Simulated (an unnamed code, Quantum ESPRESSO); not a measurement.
**ZrS2 (001), 1T: a film clamped to its substrate**

A thin film takes the in-plane lattice of its substrate and is free along the normal. How do the free axis and the stress follow the misfit? The strained cell has c along the film normal; unstrained it is a = 3.6353 Å, b = 3.6353 Å, c = 5.7197 Å, α = 90.00°, β = 90.00°, γ = 120.00°, with 3 atoms.

Calculated with the unnamed code, PBE-D3(BJ), PAW files of the set soft_1, cutoff 600 eV, Fermi–Dirac smearing 0.02 eV, k-mesh 9×9×5, no spin polarisation, no spin-orbit coupling.

Relaxed positions at 0 %:

```csv
atom,x,y,z
Zr,0.0000,0.0000,0.0000
S,0.6667,0.3333,0.7447
S,0.3333,0.6667,0.2553
```

| ε∥ (%) | a (Å) | c (Å) | ε⊥ (%) | σ (GPa, tension positive) |
| --- | --- | --- | --- | --- |
| −3 | 3.5263 | 5.7783 | 1.025 | −5.39 |
| −2 | 3.5626 | 5.7605 | 0.713 | −3.46 |
| −1 | 3.5990 | 5.7410 | 0.373 | −1.66 |
| 0 | 3.6353 | 5.7197 | 0.000 | 0.00 |
| 2 | 3.7080 | 5.6717 | −0.839 | 2.99 |
| 3 | 3.7444 | 5.6454 | −1.298 | 4.30 |

**Question.** Fit both responses and give the free strain and the stress at +1 %, a row left out above.

Least squares with y = y0 + y1 ε + y2 ε² (ε in %) gives ε⊥ = −0.001 + (−0.3875) ε + (−0.0152) ε² and σ = 0.01 + (1.614) ε + (−0.061) ε² GPa. The linear terms put the ratio of free to applied strain at −0.387 and the biaxial modulus at 161 GPa.

At +1 % the free strain comes out as −0.403 %. The run itself gives −0.405 %, so the estimate misses by 0.002 %; the fitted rows themselves lie up to 0.003 % off the law.

The stress comes out as 1.56 GPa. The run itself gives 1.55 GPa, so the estimate misses by 0.01 GPa, a rounding's worth.

With c as the unique axis, zero normal stress gives ε⊥/ε∥ = −2C13/C33 for relaxed atoms, so 2C13/C33 is about 0.39.

The negative ε² term means that the crystal stiffens in compression and softens in tension.

The same fit over all rows at other levels or in other programs gives the strain ratio = −0.385 with PBE-D3(BJ) (Quantum ESPRESSO, GBRV).

Measured cost of this study's runs, whether or not they are used above (PBE-D3(BJ), ZrS2, 3 atoms, k-mesh 9×9×5), on shared hosts:

| program | run | cutoff | hardware | runs | wall time |
| --- | --- | --- | --- | --- | --- |
| unnamed code | cell relaxation | 600 eV | 8 threads of Arm Neoverse N1 | 1 | 9.1 s |
| unnamed code | cell relaxation and bands | 600 eV | 8 threads of Arm Neoverse N1 | 7 | 6.3 to 12 s each |

[Logs are printed without paths, hosts, clocks, repeated set-up lines and the standing remarks that a program may print on its own settings, such as how far it seeks lower states.]

[This study's Quantum ESPRESSO runs used version 7.5.]
